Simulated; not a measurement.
# 4-layer 1T-CaCl2 (AA) in a perpendicular field

Wanted: the out-of-plane response of the 4-layer 1T-CaCl2 (AA). A positive field points along +c.

Main program and level: unnamed code; plane-wave DFT, PBE-D3(BJ), built-in PAW (set soft_1); PAW set soft_1.

## Step 1: Starting point

The cell holds 12 atoms: 8 Cl and 4 Ca. Cell: a = 3.762 Å, b = 3.762 Å, c = 75.589 Å, α = 90.0°, β = 90.0°, γ = 120.0°. Regions: layer 1: 1T-CaCl2, 3 atoms (2 Cl and 1 Ca); layer 2: 1T-CaCl2, 3 atoms (2 Cl and 1 Ca); layer 3: 1T-CaCl2, 3 atoms (2 Cl and 1 Ca); layer 4: 1T-CaCl2, 3 atoms (2 Cl and 1 Ca). Vacuum lies along c.

## Step 2: Relaxing the slab

The starting cell is a guess, so the in-plane lattice and the atoms are relaxed first, with the slab cut off from its images along the normal.

input.yaml reads:

```yaml
crystal:
  lattice:
    - [3.762452, 0.0, 0.0]
    - [-1.881226, 3.2583790125, 0.0]
    - [0.0, 0.0, 75.5892566462]
  atoms:
    - { symbol: Cl, position: [0.6666666667, 0.3333333333, 0.3525633295] }
    - { symbol: Ca, position: [0.0, 0.0, 0.3740433275] }
    - { symbol: Cl, position: [0.3333333333, 0.6666666667, 0.3955233255] }
    - { symbol: Cl, position: [0.6666666667, 0.3333333333, 0.4365344445] }
    - { symbol: Ca, position: [0.0, 0.0, 0.4580144425] }
    - { symbol: Cl, position: [0.3333333333, 0.6666666667, 0.4794944405] }
    - { symbol: Cl, position: [0.6666666667, 0.3333333333, 0.5205055595] }
    - { symbol: Ca, position: [0.0, 0.0, 0.5419855575] }
    - { symbol: Cl, position: [0.3333333333, 0.6666666667, 0.5634655555] }
    - { symbol: Cl, position: [0.6666666667, 0.3333333333, 0.6044766745] }
    - { symbol: Ca, position: [0.0, 0.0, 0.6259566725] }
    - { symbol: Cl, position: [0.3333333333, 0.6666666667, 0.6474366705] }
  periodic: [true, true, false]
kpoints:
  mp_grid: { grid: [12, 12, 1] }
hamiltonian:
  xc: pbe
  dispersion: d3bj
  pseudopotentials: { kind: paw, paw: { folder: soft_1 } }
scf:
  occupations: { method: fermi_dirac, width: 0.05 }
  convergence: { dr2_threshold: 1.0e-09 }
relax:
  f_tol: 0.004
  max_steps: 90
  cell: {}
output:
  write_potential: true
  write_density: true
  volumetric_format: npy
```

Started as:

```bash
$ dft run input.yaml --threads 4 --pin off --max-ram 8192MiB --backend cpu --events-out ev --progress --plain --runs-dir out
```

Numbers of over 12 decimals in the logs are rounded to 6 here.

What it wrote:

```text
Warning: relax.cell: scf.convergence.dr2_threshold = 1e-9 eV is looser than the 1.15097304285e-10 eV advised for a relaxation that steers and ends on the stress (1e-10 eV for each atom of the cell: 12, times the square of relax.cell.stress_2d_tol = 0.05 N/m over 32.3 Å (the atoms' height at the walk's start and 5 Å past either face), 1.549e-2 GPa, over a crystal's default 0.05). What an SCF threshold leaves in a stress goes as its square root, and in the free energy as the threshold itself, and one threshold admits the most on a small cell: [figures from the program's tests cut] Set scf.convergence.dr2_threshold to 1.15097304285e-10 eV or tighter. [rest of the remark cut]
Engine: dft, aarch64-unknown-linux-gnu
Pseudopotentials: kind: paw
Pseudopotential: Cl, paw, valence charge 7, recommended cutoff 420 eV (normal), soft_1/Cl.paw
Pseudopotential: Ca, paw, valence charge 10, recommended cutoff 420 eV (normal), soft_1/Ca.paw
Functional definition: PBE
  parameter kappa = 0.804
  parameter beta = 0.066725
  exchange = pbe_x(kappa = kappa, mu = beta*pi^2/3)
  correlation = pbe_c(beta = beta)
Crystal: 12 atoms, lattice volume = 926.686 Å³
Basis set: ecut = 420 eV, 18193 PW (Γ), exchange–correlation on 54×54×1024 points (8 copies of the dense FFT grid, shifted against one another)
Bands: 60, of which v1, the nominal top of the filled ones, is band 48 counted from 1 (47 counted from 0)
Symmetry: 12 space group operations
Space group: P-3m1 (ITA 164), of the structure as read, at distance tolerance 9.7e-5 Å
k-points: 19 of 144
Non-local potential: Cl, projectors of the file, l = 0: 2, l = 1: 2, l = 2: 1
Non-local potential: Ca, projectors of the file, l = 0: 3, l = 1: 2, l = 2: 2
PAW form: soft (Blöchl's): semilocal exchange-correlation on the pseudo side does not see the compensation charge
PAW one-centre angular grid: Cl, 110 points (default); XC on 64 Gauss nodes
PAW one-centre angular grid: Ca, 110 points (default); XC on 64 Gauss nodes
Initial density: superposition of atomic densities (neutral atoms: chi_scale 0, normalization atom)
Initial wavefunctions: pseudopotential atomic-orbital guess
Functional: x = pbe(κ = 0.804, μ = 0.219515), c = pbe(β = 0.066725)
SCF iter   1: F=—  HF=-15934.519259 eV  |F-HF|=—  |Δ(HF+E_count)|=         —  Δρ=1.57e-2  dr2=3.81e0  ethr=3.10e-3  ⟨swp⟩=27.6  Hψ=11305  notcnv=0  defer=11
preconditioner: auto → Resta (q_TF=auto, 1.870 Å⁻¹)  ε∞=1.6  [insulator: Δε(μ)=5.248 eV  Ē_g=14.849 eV  σ=0.050 eV  W_gap=1.00  n_scr=44 (ndim 8)  ℏωp=11.4 eV  f_vac=0.658  D(μ)=0.00/eV (n_scr^D=0)  ε∞_Penn≈1.6  vacuum switching on, ρ_ref=1.6e-2 e/Å³]
SCF iter   2: F=—  HF=-15933.556021 eV  |F-HF|=—  |Δ(HF+E_count)|=   9.63e-1  Δρ=6.19e-3  dr2=3.42e-1  ethr=3.10e-3  ⟨swp⟩=2.4  Hψ=1912  notcnv=0  defer=119
SCF iter   3: F=—  HF=-15933.630452 eV  |F-HF|=—  |Δ(HF+E_count)|=   7.44e-2  Δρ=2.36e-3  dr2=4.51e-2  ethr=3.56e-4  ⟨swp⟩=3.7  Hψ=2025  notcnv=0  defer=120
SCF iter   4: F=—  HF=-15933.662321 eV  |F-HF|=—  |Δ(HF+E_count)|=   3.19e-2  Δρ=3.94e-4  dr2=2.60e-3  ethr=4.70e-5  ⟨swp⟩=3.1  Hψ=2340  notcnv=0  defer=120
SCF iter   5: F=—  HF=-15933.661928 eV  |F-HF|=—  |Δ(HF+E_count)|=   3.93e-4  Δρ=1.47e-4  dr2=2.18e-4  ethr=2.71e-6  ⟨swp⟩=2.8  Hψ=2180  notcnv=0  defer=120
SCF iter   6: F=—  HF=-15933.662043 eV  |F-HF|=—  |Δ(HF+E_count)|=   1.14e-4  Δρ=3.73e-5  dr2=2.73e-5  ethr=2.27e-7  ⟨swp⟩=3.1  Hψ=2271  notcnv=0  defer=120
SCF iter   7: F=—  HF=-15933.661993 eV  |F-HF|=—  |Δ(HF+E_count)|=   4.94e-5  Δρ=1.78e-5  dr2=3.69e-6  ethr=2.84e-8  ⟨swp⟩=3.1  Hψ=2066  notcnv=0  defer=120
SCF iter   8: F=—  HF=-15933.662363 eV  |F-HF|=—  |Δ(HF+E_count)|=   3.70e-4  Δρ=5.33e-6  dr2=3.74e-7  ethr=3.85e-9  ⟨swp⟩=3.0  Hψ=2433  notcnv=0  defer=120
SCF iter   9: F=—  HF=-15933.662363 eV  |F-HF|=—  |Δ(HF+E_count)|=   7.23e-8  Δρ=1.68e-6  dr2=4.13e-8  ethr=3.90e-10  ⟨swp⟩=3.3  Hψ=2465  notcnv=0  defer=120
SCF iter  10: F=—  HF=-15933.662363 eV  |F-HF|=—  |Δ(HF+E_count)|=   1.10e-8  Δρ=3.24e-7  dr2=1.65e-9  ethr=4.30e-11  ⟨swp⟩=2.7  Hψ=2115  notcnv=0  defer=120
SCF iter  11: F=-15933.662363 eV  HF=-15933.662363 eV  |F-HF|=6.18e-11  |Δ(HF+E_count)|=  8.11e-10  Δρ=1.43e-7  dr2=4.89e-10  ethr=1.04e-12  ⟨swp⟩=11.6  Hψ=8658  notcnv=0
SCF 1 converged in 11 iterations: F = -15933.662363 eV  dr2 = 4.89e-10
  greatest PAW one-centre occupation: 0.995 electrons in one spin orbital (limit 2), on the Ca atom at site 10 (counted from 0), in its partial waves of l = 0
relax step   1: F+E_penalty+E_count = -15933.66236273 eV  Δ(F+E_penalty+E_count) = +0.000e0 eV  max|allowed force component| = 3.405e-1 eV/Å  Δτ_max = 0.0000 Å  P = +9.487 N/m  Ω = 926.686 Å³  fix = [c, alpha, beta]  reactions: c +0.000 N/m  (11 SCF iters, accepted)
Crystal: 12 atoms, lattice volume = 1019.248 Å³
Basis set: ecut = 420 eV, 20173 PW (Γ), exchange–correlation on 54×54×1024 points (8 copies of the dense FFT grid, shifted against one another)
Initial density: handed on by an earlier stage of this run
Initial wavefunctions: those handed on with the density
iter 1 solved again at ethr=2.45e-4 eV; its pass at ethr=3.10e-3 eV (dr2=2.35e-1 eV) is discarded
SCF iter   1: F=—  HF=-15934.358126 eV  |F-HF|=—  |Δ(HF+E_count)|=         —  Δρ=3.36e-3  dr2=2.39e-1  ethr=2.45e-4  ⟨swp⟩=4.7  Hψ=8981  notcnv=0  defer=1
preconditioner: auto → Resta (q_TF=auto, 1.840 Å⁻¹)  ε∞=1.8  [insulator: Δε(μ)=5.516 eV  Ē_g=10.599 eV  σ=0.050 eV  W_gap=1.00  n_scr=50 (ndim 8)  ℏωp=9.3 eV  f_vac=0.672  D(μ)=0.00/eV (n_scr^D=0)  ε∞_Penn≈1.8  vacuum switching on, ρ_ref=8.1e-3 e/Å³]
SCF iter   2: F=—  HF=-15934.303521 eV  |F-HF|=—  |Δ(HF+E_count)|=   5.46e-2  Δρ=1.53e-3  dr2=2.72e-2  ethr=2.45e-4  ⟨swp⟩=4.3  Hψ=2503  notcnv=0  defer=20
SCF iter   3: F=—  HF=-15934.300287 eV  |F-HF|=—  |Δ(HF+E_count)|=   3.23e-3  Δρ=5.45e-4  dr2=4.29e-3  ethr=2.83e-5  ⟨swp⟩=2.2  Hψ=2061  notcnv=0  defer=36
SCF iter   4: F=—  HF=-15934.300713 eV  |F-HF|=—  |Δ(HF+E_count)|=   4.26e-4  Δρ=1.27e-4  dr2=1.07e-4  ethr=4.47e-6  ⟨swp⟩=2.9  Hψ=2302  notcnv=0  defer=36
SCF iter   5: F=—  HF=-15934.300803 eV  |F-HF|=—  |Δ(HF+E_count)|=   9.04e-5  Δρ=3.69e-5  dr2=2.01e-5  ethr=1.12e-7  ⟨swp⟩=3.2  Hψ=2277  notcnv=0  defer=36
SCF iter   6: F=—  HF=-15934.300770 eV  |F-HF|=—  |Δ(HF+E_count)|=   3.40e-5  Δρ=8.08e-6  dr2=8.23e-7  ethr=2.10e-8  ⟨swp⟩=3.1  Hψ=2018  notcnv=0  defer=36
SCF iter   7: F=—  HF=-15934.301125 eV  |F-HF|=—  |Δ(HF+E_count)|=   3.55e-4  Δρ=2.60e-6  dr2=1.73e-7  ethr=8.57e-10  ⟨swp⟩=3.2  Hψ=2381  notcnv=0  defer=36
[...]
relax step   9: F+E_penalty+E_count = -15934.49910365 eV  Δ(F+E_penalty+E_count) = -9.135e-4 eV  max|allowed force component| = 2.201e-3 eV/Å  Δτ_max = 0.0203 Å  P = -0.006 N/m  Ω = 1088.270 Å³  energy of the carried Pulay correction = -7.762e-4 eV  fix = [c, alpha, beta]  reactions: c -0.000 N/m  (7 SCF iters, accepted)
relax step  10: F+E_penalty+E_count = -15934.49913667 eV  Δ(F+E_penalty+E_count) = -3.302e-5 eV  max|allowed force component| = 2.323e-3 eV/Å  Δτ_max = 0.0156 Å  P = -0.024 N/m  Ω = 1088.162 Å³  energy of the carried Pulay correction = -7.757e-4 eV  fix = [c, alpha, beta]  reactions: c -0.000 N/m  (7 SCF iters, accepted)
relax step  11: F+E_penalty+E_count = -15934.49914744 eV  Δ(F+E_penalty+E_count) = -1.077e-5 eV  max|allowed force component| = 7.880e-4 eV/Å  Δτ_max = 0.0048 Å  P = -0.017 N/m  Ω = 1088.023 Å³  energy of the carried Pulay correction = -7.751e-4 eV  fix = [c, alpha, beta]  reactions: c -0.000 N/m  (6 SCF iters, accepted)
Basis set: ecut = 420 eV, 21157 PW (Γ), exchange–correlation on 60×60×1024 points (8 copies of the dense FFT grid, shifted against one another)
Initial wavefunctions: pseudopotential atomic-orbital guess (no wavefunctions were taken with the density)
iter 1 solved again at ethr=9.17e-7 eV; its pass at ethr=3.10e-3 eV (dr2=8.80e-4 eV) is discarded
SCF iter   1: F=—  HF=-15934.499369 eV  |F-HF|=—  |Δ(HF+E_count)|=         —  Δρ=5.00e-5  dr2=2.33e-6  ethr=9.17e-7  ⟨swp⟩=8.2  Hψ=16065  notcnv=0  defer=5
eigensolver tolerance schedule: the retry pair's looser diagonalisation over-reported the residual by 376.30 of it (diagonalisation noise at 0.13 of the residual, at the tolerance the schedule requests for it); recorded, not acted on — ethr = c·dr2/N_el stays at c = 1.0e-1
SCF iter   2: F=—  HF=-15934.500213 eV  |F-HF|=—  |Δ(HF+E_count)|=   8.44e-4  Δρ=2.53e-5  dr2=6.43e-7  ethr=2.43e-9  ⟨swp⟩=4.2  Hψ=3127  notcnv=0  defer=4
SCF iter   3: F=—  HF=-15934.500367 eV  |F-HF|=—  |Δ(HF+E_count)|=   1.54e-4  Δρ=4.29e-6  dr2=2.26e-7  ethr=6.70e-10  ⟨swp⟩=3.2  Hψ=2654  notcnv=0  defer=4
SCF iter   4: F=—  HF=-15934.500372 eV  |F-HF|=—  |Δ(HF+E_count)|=   5.23e-6  Δρ=7.65e-7  dr2=9.47e-9  ethr=2.35e-10  ⟨swp⟩=2.9  Hψ=2122  notcnv=0  defer=4
SCF iter   5: F=-15934.500373 eV  HF=-15934.500373 eV  |F-HF|=2.23e-9  |Δ(HF+E_count)|=   7.56e-8  Δρ=1.89e-7  dr2=1.97e-10  ethr=1.04e-12  ⟨swp⟩=24.5  Hψ=11383  notcnv=0
SCF 12 converged in 5 iterations: F = -15934.500373 eV  dr2 = 1.97e-10
relax step  12: F+E_penalty+E_count = -15934.50037252 eV  Δ(F+E_penalty+E_count) = -1.225e-3 eV  max|allowed force component| = 8.059e-4 eV/Å  Δτ_max = 0.0000 Å  P = -0.010 N/m  Ω = 1088.023 Å³  fix = [c, alpha, beta]  reactions: c -0.000 N/m  stress off target by 9.78e-3 N/m on what of the cell is left free  SCF on the basis re-selected at this cell (its energy is not comparable with the rows above)  (5 SCF iters)
basis re-selected at this cell: Δ(F+E_penalty+E_count) = -1.225e-3 eV, ΔP = +0.007 N/m vs the last step (what re-selecting the basis moved, of the pressure what is left beyond the Pulay correction that the steps carried, after the strain that the cell walked since its last selection, with what the two solves' SCF thresholds leave and, on support functions, any second-order correction that the steps lacked; it is no measure of the basis error at this ecutwfc). The dense FFT grid was sized anew with the basis: this SCF ran on 30×30×512 points, the steps before it on 27×27×512, so part of this shift can come from that change (see relax.cell in the input reference). [rest of the remark cut]
WARN: The input density's exchange-correlation potential varies sharply where the density is thin. Do not read a vacuum level from v_tot or v_xc, or from such a field of the output density. On a cell that repeats whose density bears no net charge and no dipole along the vacuum's axis use v_es (v_loc + v_h of the components); under efield.dipole_correction with no amplitude use v_es + v_field, which holds any external [...]
SCF converged after 5 iterations
Free energy (F): -15934.500373 eV
Harris-Foulkes:  -15934.500373 eV  (|F-HF|=2.23e-9)
Internal energy: -15934.500373 eV  (E = F + TS)
E sigma→0 (E₀):  -15934.500373 eV
Fermi energy:    -5.228944 eV
--- Per-component energies (eV) ---
  E_band       = -1787.882144
  E_kinetic    = 2243.987480
  E_local      = -663622.383216  (includes V_loc(G=0)·N_el)
  E_nonlocal   = 609.926176
  E_hartree    = 330434.154741
  E_xc         = -1377.950429
  E_vxc        = -1575.437272  (∫ρ·V_xc dr)
  E_paw        = -8734.793799  (= ΣΔE_a)
  E_vpaw       = -312.286273  (= ΣTr[D̂ρ^β])
  E_aug_tail   = 0.000822  (compensation charges beyond the density's cutoff)
  E_ewald      = 324514.901712
  E_disp       = -2.343860  (pairwise vdW)
  E_smearing   = -0.000000  (= −TS)
  E_closure    = 0.000000  (closes the sum)
  Σ components = -15934.500373   (vs F -15934.500373, Δ=0.00e0)
--- Forces (eV/Å), atoms counted from 1 ---
  atom   1  Cl     0.00000000     0.00000000     0.00052062
  atom   2  Ca     0.00000000    -0.00000000     0.00016252
  atom   3  Cl     0.00000000    -0.00000000    -0.00080592
  atom   4  Cl    -0.00000000     0.00000000     0.00044128
  atom   5  Ca    -0.00000000     0.00000000    -0.00040901
  atom   6  Cl     0.00000000    -0.00000000     0.00013819
  atom   7  Cl    -0.00000000     0.00000000    -0.00013819
  atom   8  Ca    -0.00000000    -0.00000000     0.00040901
  atom   9  Cl    -0.00000000    -0.00000000    -0.00044128
  atom  10  Cl     0.00000000     0.00000000     0.00080592
  atom  11  Ca    -0.00000000     0.00000000    -0.00016252
  atom  12  Cl     0.00000000    -0.00000000    -0.00052062
  max |Σ_I F_I| component: 4.61e-18 eV/Å
--- 2D stress c σ (N/m, compression-positive) ---
       -0.009783      -0.000000       0.000000
        0.000000      -0.009783       0.000000
        0.000000       0.000000      -0.000000
  P = ½ c Tr σ = -0.0098 N/m
--- Band table (eV; the first three rows and the last of 19) ---
  k-point 0: bands = [... 44 lower, -8.2840, -8.2840, -8.1291, -7.9036, -2.1979, -2.0296, -1.7898, -1.7650, ... 8 higher]
  k-point 1: bands = [... 44 lower, -8.3102, -8.2879, -8.0824, -7.9116, -2.0290, -1.9067 (-1.9067°), -1.8350 (-1.8350°), -1.7937 (-1.7937°), ... 8 higher]
  k-point 2: bands = [... 44 lower, -8.3648, -8.2127, -8.0700, -7.9684, -2.0581, -2.0090, -1.9499, -1.9038, ... 8 higher]
  k-point 18: bands = [... 44 lower, -8.5773, -8.5773, -8.4840, -8.4840, -1.6921, -1.5677, -1.4134, -1.3135, ... 8 higher]
  ° read free of the cell's end (the report's vacuum.weakly_bound_levels)
--- Relaxed structure (11 steps of the walk, 11 accepted, 1 SCFs on fresh bases) ---
  F+E_penalty+E_count = -15934.50037252 eV   max|allowed force component| = 8.059e-4 eV/Å   (the final SCF, on the basis selected at the relaxed cell)
  cell:  # Å, volume = 1088.0229 Å³
    - [4.076840, 0, 0]
    - [-2.038420, 3.530647, 0]
    - [0, 0, 75.5892566462]
  atoms:
    - { symbol: Cl, position: [0.666667, 0.333333, 0.367250] }
    - { symbol: Ca, position: [2.6601233369523394e-17, 0, 0.385970] }
    - { symbol: Cl, position: [0.333333, 0.666667, 0.404581] }
    - { symbol: Cl, position: [0.666667, 0.333333, 0.443446] }
    - { symbol: Ca, position: [8.970634059380717e-18, 0, 0.462036] }
    - { symbol: Cl, position: [0.333333, 0.666667, 0.480622] }
    - { symbol: Cl, position: [0.666667, 0.333333, 0.519378] }
    - { symbol: Ca, position: [-8.970634059380717e-18, 0, 0.537964] }
    - { symbol: Cl, position: [0.333333, 0.666667, 0.556554] }
    - { symbol: Cl, position: [0.666667, 0.333333, 0.595419] }
    - { symbol: Ca, position: [-2.6601233369523394e-17, 0, 0.614030] }
    - { symbol: Cl, position: [0.333333, 0.666667, 0.632750] }
```

It took 3.3 min on 4 threads of Arm Neoverse V2, shared host; peak memory 2.3 GiB.

The steps of the relaxation:

```tsv
step	energy less that of the first step (eV)	largest force component (eV/Å)	volume (Å³)
1	0.0000	0.3405	926.69
2	-0.6388	0.2148	1019.25
3	-0.7751	0.0336	1066.37
4	-0.7996	0.0254	1081.33
5	-0.8188	0.0242	1086.03
6	-0.8336	0.0208	1086.02
7	-0.8353	0.0299	1085.69
8	-0.8358	0.0357	1089.38
9	-0.8367	0.0022	1088.27
10	-0.8368	0.0023	1088.16
11	-0.8368	0.0008	1088.02
12*	-0.8380	0.0008	1088.02
```

Relaxation steps marked * repeat the geometry before them on a plane-wave basis chosen anew for their cell, so energy and pressure can jump there.

Forces are held to the 12 operations that the run works with; a distortion that breaks them can't arise in this run.

```tsv
cell as run	before	after	change
a (Å)	3.762	4.077	+8.4 %
b (Å)	3.762	4.077	+8.4 %
```

The atoms that moved most (Å, along periodic axes as changes of fractional coordinates times the final cell, across vacuum about the mean position):

```tsv
atom	dx	dy	dz	length
Cl1	0.000	0.000	1.110	1.110
Cl12	0.000	0.000	-1.110	1.110
Ca2	0.000	0.000	0.901	0.901
Ca11	0.000	0.000	-0.901	0.901
Cl10	0.000	0.000	-0.685	0.685
Cl3	0.000	0.000	0.685	0.685
Cl9	0.000	0.000	-0.522	0.522
Cl4	0.000	0.000	0.522	0.522
```

This step gave:

* gap on the k-mesh: 5.334 eV

The lattice constant a goes from 3.762 to 4.077 Å.

[end of part 1 of 2]

[Logs are printed without paths, hosts, clocks, repeated set-up lines and the standing remarks that a program may print on its own settings, such as how far it seeks lower states.]

[Hosts, paths, dates, database ids (printed as entryN), source tags and the programs' standing remarks are cut or masked in the printed files.]

[Maps of the electrostatic potential energy from the program leave out the sawtooth potential of an applied field or a dipole correction, so their vacuum need not be flat; planar profiles and work functions include it.]
